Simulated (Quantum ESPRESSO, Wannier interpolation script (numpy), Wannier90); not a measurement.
# 2H PtSeTe monolayer: intrinsic spin Hall effect, part 3 of 3

How well does 2H PtSeTe monolayer turn a charge current into a spin current?

Quantum ESPRESSO and Wannier90; PBE, plane waves, spinors with spin–orbit coupling; Wannier interpolation.

So far. Step 3 (Relaxation): Over 14 geometries the lattice constant goes from 3.578 to 3.712 Å and the thickness between the outer atoms from 3.27 to 3.09 Å; the total force ends at 0.0013 eV/Å. Step 4 (The state with spin–orbit coupling): The run, held to time reversal, converged; its Fermi energy lies at 1.92 eV on this program's zero.

## Step 10: Interpolation on dense meshes

Level of this step: Wannier interpolation of PBE plane-wave DFT on spinors with spin-orbit coupling, PseudoDojo norm-conserving fully relativistic potentials; rigid bands, intrinsic parts (Wannier interpolation script (numpy)).

The spin Berry curvature peaks sharply where spin–orbit coupling splits states near the Fermi energy, so the sum is repeated on finer meshes, and a temperature smooths the occupation step.

A script takes Wannier90's subspace and gauge as they are, with no iterations of its own, and reads the exact spin matrices. Pairs of states closer than 0.02 eV are damped in the spin and orbital sums (the key broadening serves the optics alone). Meshes are rounded to multiples of the Wannier mesh, and the results are averaged over the point group, which imposes its zeros and equalities. The cell holds 16.4 Å along the normal, vacuum included. Logs give S/cm of that cell; tables and results give the sheet's conductance, and components with a current or field along the normal have no meaning.

Input file berry.in:

```
seed = w
model = wannier90
reduce_mesh = true
fermi_energy = 1.91920
temperature = 100
threads = 4
electrons = 22
meshes = 52 52 1  108 108 1  164 164 1
outer_window = -12.76 19.94
frozen_window = -12.76 4.17
broadening = 0.2
plane = -0.5 -0.5 -0.0  1 0 0  0 1 0
plane_points = 61
node_window = 0.2
node_mesh = 14
filled_bands = 22
```

Command:

```bash
> python berry.py berry.in
```

Output:

```text
Wannier interpolation of Berry-phase quantities

 bands 94, functions 28, k-points 16 (4 4 1), neighbours 8
 states in the outer window: 82 to 92; frozen: 26 to 26
 subspace: Omega_I = 33.1009 A^2 [...]; least singular value of the projections 3.73e-01; [...]; share on the trial orbitals 0.9498
 total spread 45.2492 A^2
   n      centre (A)                     spread (A^2)
   1    0.0000    0.0000    7.8555     1.9324
   2    0.0000    0.0000    7.8555     1.9324
   3    0.0000    0.0000    8.2437     1.0400
   4    0.0000    0.0000    8.2437     1.0400
   5    0.0000   -0.0030    8.2385     1.0308
   6    0.0000   -0.0030    8.2385     1.0308
[...]
sums are averaged over 12 operations of the point group (6 with time reversal)
 Fermi level of the model for 22 electrons at 100 K: 1.9304 eV (+11 meV from the typed one)
 model ready

 anomalous Hall conductivity at the Fermi level (S/cm)
   mesh            T = 0: yz          zx          xy    |  T: yz          zx          xy       points summed
   52   52    1          0.0         0.0         0.0  |         0.0         0.0         0.0      2704
  108  108    1          0.0         0.0         0.0  |         0.0         0.0         0.0      1200
  164  164    1          0.0         0.0         0.0  |         0.0         0.0         0.0      2576
 mesh 52 52 1: spin Hall z:xy x:yz y:zx     181.9     -21.4      18.6; orbital     779.7    -148.6     212.2; Nernst   0.000   0.000   0.000
 mesh 108 108 1: spin Hall z:xy x:yz y:zx     186.2     -20.9      18.6; orbital     777.6    -148.6     212.1; Nernst   0.000   0.000   0.000
 mesh 164 164 1: spin Hall z:xy x:yz y:zx     185.1     -20.9      18.2; orbital     776.1    -148.4     213.0; Nernst   0.000   0.000   0.000
 largest part removed by the averaging on the shifted mesh 52 52 1 (noise of model and mesh): ahc 10, shc 12, ohc 17

 at the Fermi level, T = 100 K: states below 21.999, density of states 3.105 /eV a cell
[...]
plasma energies xx yy zz (eV):    2.666    2.666    0.000
[...]
spin Hall conductivity ((hbar/e) S/cm); rows current, columns field
   x      -196.3        0.0        0.0
             0.0      196.3      -20.9
             0.0      -18.2        0.0
   y         0.0      196.3       20.9
           196.3        0.0        0.0
            18.2        0.0        0.0
   z         0.0      185.1        0.0
          -185.1        0.0        0.0
             0.0        0.0        0.0
 orbital (atom-centred) Hall conductivity ((hbar/e) S/cm); rows current, columns field
   x       -45.0        0.0        0.0
             0.0       45.0     -148.4
             0.0     -213.0        0.0
   y         0.0       45.0      148.4
            45.0        0.0        0.0
           213.0        0.0        0.0
   z         0.0      776.1        0.0
          -776.1        0.0        0.0
             0.0        0.0        0.0
 Berry curvature dipole D_ab:   0.0000  -0.0012   0.0000   0.0012   0.0000   0.0000   0.0000   0.0000   0.0000

[...]
curvature map on 61 x 61 points: largest |Omega| x y z (A^2)       13.3       13.6       29.0

 touching points of neighbouring bands within 0.2 eV: 6 found (the search isn't exhaustive)
    k (fractional)              lower band  E-EF (eV)  Chern number
   0.2310   0.0000   0.0000       23      -0.030 line or unresolved
   0.0000   0.2310   0.0000       23      -0.030 line or unresolved
  -0.1934   0.1934   0.0000       21      -0.153 line or unresolved
   0.1934  -0.1934   0.0000       21      -0.153 line or unresolved
  -0.2310   0.2310   0.0000       23      -0.030 line or unresolved
   0.2310  -0.2310   0.0000       23      -0.030 line or unresolved

 hybrid Wannier centres of the lowest 22 bands of the model
   normal  place   least direct gap (eV)   Z2
   b3      0.0          0.046                  1

 done
```

The model follows the run's bands within 1.5 eV of the Fermi energy to 25 meV r.m.s. and 117 meV at worst, inside the 50 and 400 meV that were set as limits.

On the meshes from coarse to fine the spin Hall component z:xy at 100 K reads 0.771, 0.790 and 0.785 (hbar/e) e²/h. The last step changes it by under 1 %, so at the Fermi energy the sum has settled for this model.

Table of hybrid Wannier centre by k along the second vector; 7 of 22 lines; values in fraction of the first vector:

```
k along the second vector      1      2      3      4      5      6      7
                    0.000  0.015  0.015  0.046  0.046  0.106  0.106  0.243
                    0.033  0.007  0.015  0.042  0.046  0.097  0.105  0.226
                    0.083  0.001  0.021  0.032  0.049  0.091   0.11  0.194
                    0.117  0.001  0.005  0.026   0.06  0.096  0.114  0.164
                    0.167      0  0.011  0.025  0.078  0.102  0.139  0.154
                    0.200  0.001  0.016  0.022  0.077  0.095  0.149  0.162
                    0.233  0.001  0.009   0.02  0.079  0.089  0.162  0.173
                    0.283  0.001  0.003  0.009  0.084  0.085  0.186  0.196
                    0.317  0.001  0.005  0.008  0.083  0.085    0.2  0.208
                    0.367      0  0.001  0.006  0.007  0.083  0.085  0.216
                    0.400      0      0  0.006  0.007  0.083  0.084  0.223
                    0.433      0      0  0.007  0.008  0.083  0.084  0.228
                    0.483      0  0.007  0.007  0.084  0.084  0.232  0.233
                    0.517      0  0.007  0.007  0.084  0.084  0.232  0.233
                    0.567      0      0  0.007  0.008  0.083  0.084  0.228
                    0.600      0      0  0.006  0.007  0.083  0.084  0.223
                    0.633      0  0.001  0.006  0.007  0.083  0.085  0.216
                    0.683  0.001  0.005  0.008  0.083  0.085    0.2  0.208
                    0.717  0.001  0.003  0.009  0.084  0.085  0.186  0.196
                    0.767  0.001  0.009   0.02  0.079  0.089  0.162  0.173
                    0.800  0.001  0.016  0.022  0.077  0.095  0.149  0.162
                    0.833      0  0.011  0.025  0.078  0.102  0.139  0.154
                    0.883  0.001  0.005  0.026   0.06  0.096  0.114  0.164
                    0.917  0.001  0.021  0.032  0.049  0.091   0.11  0.194
                    0.967  0.007  0.015  0.042  0.046  0.097  0.105  0.226
                    1.000  0.015  0.015  0.046  0.046  0.106  0.106  0.243
```

The lowest 22 bands of the model come within 46 meV of the next, too close against the model's miss for its index to be trusted.

T = 100 K, mesh [164, 164, 1]. Spin Hall conductivity, z:xy against shift of the Fermi energy, zero at the neutral filling:

```
shift of the Fermi energy (eV)  spin Hall conductivity, z:xy ((hbar/e) e²/h)
                         -1.50                                         0.599
                         -1.35                                         0.324
                         -1.20                                         0.255
                         -1.05                                         0.222
                         -0.95                                          0.19
                         -0.80                                         0.076
                         -0.65                                        -0.033
                         -0.50                                         -0.16
                         -0.35                                         0.128
                         -0.20                                         0.412
                         -0.05                                          0.72
                          0.00                                         0.785
                          0.05                                         0.824
                          0.20                                         0.479
                          0.35                                         0.084
                          0.50                                         0.794
                          0.65                                         0.961
                          0.80                                          1.41
                          0.95                                          2.27
                          1.05                                          3.03
                          1.20                                          1.06
                          1.35                                         0.171
                          1.50                                        -0.029
```

Sign(Ω) log10(1 + |Ω|/Å²), Ω along z of the filled states over k along [1.0, 0.0, 0.0] and k along [0.0, 1.0, 0.0].

Ten even steps from '0' (-0.88) to '9' (0.88), each cell a mean:
```
456677788776665433222111222334
345566777776655433222211222233
334555555555555433222222222222
233444434224344443322222222222
223455446101454554322112222211
123466356554576446532111222211
123465443647655425664321222221
223479832730112643897432222222
333456843594545584368554333222
333456332775544547534265433333
444455433784554555773435544444
555554465622444544512665445555
666665437564254554422766345666
777666544136514454504651345666
777777765201653788962761025677
877777876533475443253655435678
887777888764355324544346335678
887777788776544545898355445677
777777777776655556577565555667
777777777777665444444444444566
667777887777665443322222334456
566777888777665433322112223345
```
Columns: k along [1.0, 0.0, 0.0] from -0.5 to 0.5; rows upwards: k along [0.0, 1.0, 0.0] from -0.5 to 0.5.

## Step 11: Spin Hall conductivity by postw90

postw90 gives one component by its own formula, as a check of size and sign.

Input file w.win:

```
(the same file with)
berry = true
berry_task = shc
shc_method = qiao
berry_kmesh = 48 48 1
shc_alpha = 1
shc_beta = 2
shc_gamma = 3
kubo_adpt_smr = false
kubo_smr_fixed_en_width = 0.1
fermi_energy_min = 0.9192
fermi_energy_max = 2.9192
fermi_energy_step = 0.1
```

Command:

```bash
> OMP_NUM_THREADS=1 mpirun -n 4 postw90.x w > shc.out
```

Output:

```text
[excerpt: banners, tables of k-points and intermediate centres left out]
                                    SYSTEM
                                    ------
                              Lattice Vectors (Ang)
                    a_1     3.711665   0.000000   0.000000
                    a_2    -1.855832   3.214396   0.000000
                    a_3     0.000000   0.000000  16.430000
                   Unit Cell Volume:     196.02240  (Ang^3)
                        Reciprocal-Space Vectors (Ang^-1)
                    b_1     1.692821   0.977351  -0.000000
                    b_2     0.000000   1.954702   0.000000
                    b_3     0.000000  -0.000000   0.382422
 *----------------------------------------------------------------------------*
 |   Site       Fractional Coordinate          Cartesian Coordinate (Ang)     |
 +----------------------------------------------------------------------------+
 | pt   1   0.00000   0.00000   0.50275   |    0.00000   0.00000   8.26019    |
 | se   1   0.33333   0.66667   0.59253   |   -0.00000   2.14293   9.73519    |
 | te   1   0.33333   0.66667   0.40472   |   -0.00000   2.14293   6.64962    |
 *----------------------------------------------------------------------------*
 *-------------------------------- POSTW90 -----------------------------------*
 |  Number of Wannier Functions               :                28             |
 |  Number of electrons per state             :                 1             |
 |  Scissor shift applied to conduction bands :             0.000             |
 |  Number of valence bands                   :       not defined             |
 |  Fermi energy     :      21 steps from    0.919 to    2.919 eV             |
 |  Output verbosity (1=low, 5=high)          :                 1             |
[... cut ...]
 | Completeness relation is fully satisfied [Eq. (B1), PRB 56, 12847 (1997)]  |
 +----------------------------------------------------------------------------+
 |                  b_k Vectors (Ang^-1) and Weights (Ang^2)                  |
 |                  ----------------------------------------                  |
 |            No.         b_k(x)      b_k(y)      b_k(z)        w_b           |
 |            ---        --------------------------------     --------        |
 +----------------------------------------------------------------------------+
 |                           b_k Directions (Ang^-1)                          |
 |                           -----------------------                          |
 |            No.           x           y           z                         |
 |            ---        --------------------------------                     |
 +----------------------------------------------------------------------------+
 Reading restart information from file w.chk :
 written on   at 00:14:24 ... done
 Reading overlaps from w.mmn in get_AA_R
 Computed and read Wannier centres different. This can happen for guiding_centres=T
 Reading spin matrices from w.spn in get_SS_R : Created
 Reading spin matrices from w.spn in get_SHC_R : Created
 Reading overlaps from w.mmn in get_SHC_R
 Properties calculated in module  b e r r y
   * Spin Hall Conductivity
     Qiao's SHC (Phys.Rev.B 98.214402)
     Fermi energy scan
 Calculation started
 Interpolation grid: 48 48 1
 Using fixed smearing
       fixed smearing width    0.100 eV
 Output data files related to Spin Hall conductivity:
   * w-shc-fermiscan.dat
 All done: postw90 exiting
```

T = 0 K, mesh [48, 48, 1]. Table of spin Hall conductivity, z:xy by shift of the Fermi energy, zero at the Fermi energy typed for the model:

```
shift of the Fermi energy (eV)  spin Hall conductivity, z:xy ((hbar/e) e²/h)
                        -1.000                                         0.343
                        -0.900                                         0.308
                        -0.800                                          0.23
                        -0.700                                         0.212
                        -0.600                                        -0.103
                        -0.500                                         0.002
                        -0.400                                         0.076
                        -0.300                                         0.211
                        -0.200                                          0.24
                        -0.100                                         0.312
                         0.000                                         0.445
                         0.100                                         0.495
                         0.200                                         0.715
                         0.300                                         0.977
                         0.400                                         0.999
                         0.500                                         0.931
                         0.600                                          1.11
                         0.700                                          1.36
                         0.800                                          1.64
                         0.900                                          2.07
                         1.000                                          2.55
```

The scan is centred on the Fermi energy typed for the model. At zero temperature and on this coarse mesh it is a rough check: at zero shift it gives 0.445 against 0.785 from the script's dense sum.

## Step 12: A check by hand

The log gives 185.1 (ħ/e) × S/cm for a cell 16.43 Å high. A sheet's conductance is that value times the height: 185.1 S/cm × 16.43×10⁻⁸ cm = 3.041×10⁻⁵ S. One quantum is e²/h = 3.874×10⁻⁵ S, so the sheet carries 0.785 (ħ/e) × e²/h, whatever the vacuum.

## Step 13: Outcome

- spin Hall conductivity z:xy (spin:current,field) at 100 K: 0.785 (hbar/e) e²/h
- Wannier functions: 28, miss along the path 25 meV r.m.s. near the Fermi energy

The spin Hall conductivity z:xy is 0.785 (hbar/e) e²/h. The curvature on the map reaches about 29 Å². Only the intrinsic part is computed; wherever there are carriers, scattering adds side-jump and skew parts of either sign.

[Logs and program files are shortened in this print: banners, set-up blocks, solver, clock and traceback lines can be left out without a mark of their own.]

[Logs are printed without paths, hosts, clocks, repeated set-up lines and the standing remarks that a program may print on its own settings, such as how far it seeks lower states.]

[Hosts, paths, dates, database ids (printed as entryN), source tags and the programs' standing remarks are cut or masked in the printed files.]

[Where a cell is said to come from a database of computed structures, the database is the Materials Project.]

[Lattice constants of own cells that a recipe calls measured were typed without a cited source.]

[This study's Quantum ESPRESSO runs used version 7.5.]
